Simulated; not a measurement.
## h-BP hexagonal flake, H-capped, N on P sites (36 atoms): a reference run and its variants

The cell holds 36 atoms: 12 B, 4 N, 8 P and 12 H. Cell: a = 22.090 Å, b = 21.876 Å, c = 10.000 Å, α = 90.0°, β = 90.0°, γ = 90.0°. It derives from BP (h-BP) and BN. h-BP (a = 3.21 Å), rectangular cell with x along the zigzag direction; hexagon of inner radius 6 Å, edges capped with H, 10 Å of vacuum, 4 of 12 P replaced by N at random; not relaxed, displaced by a Gaussian of 0.02 Å. Regions: sheet, 24 atoms (12 B, 4 N and 8 P); hydrogen, 12 atoms (12 H). Vacuum lies along a, b and c.

Geometry: as in the input.

Reference run: Kohn-Sham DFT, PBE, PAW (set soft_2), plane waves, cutoff 420 eV, Γ point, gaussian smearing of 0.05 eV.

```
r.m.s. force component                           : 1.601 eV/Å
gap (highest filled to lowest empty level) : 2.096 eV
SCF cycles                                       : 11
time                                             : 22 s on 4 threads of Arm Neoverse V2, shared host
```

Variants, in no order:
A. functional BLYP
B. norm-conserving potentials (1240 eV)
C. cutoff 500 eV

**Question.** Rank the variants by how far their forces lie from the reference's, least first.

C, B, A.

```csv
variant,"Δ force, r.m.s. (meV/Å)",share of r.m.s. force (%)
C. cutoff 500 eV,1.16,0.0724
B. norm-conserving potentials (1240 eV),5.5,0.344
A. functional BLYP,106,6.62
```

The main run has no spin polarisation, so any moments at edges, vacancies or dangling bonds can't form in it.

[Logs are printed without paths, hosts, clocks, repeated set-up lines and the standing remarks that a program may print on its own settings, such as how far it seeks lower states.]

[Hosts, paths, dates, database ids (printed as entryN), source tags and the programs' standing remarks are cut or masked in the printed files.]
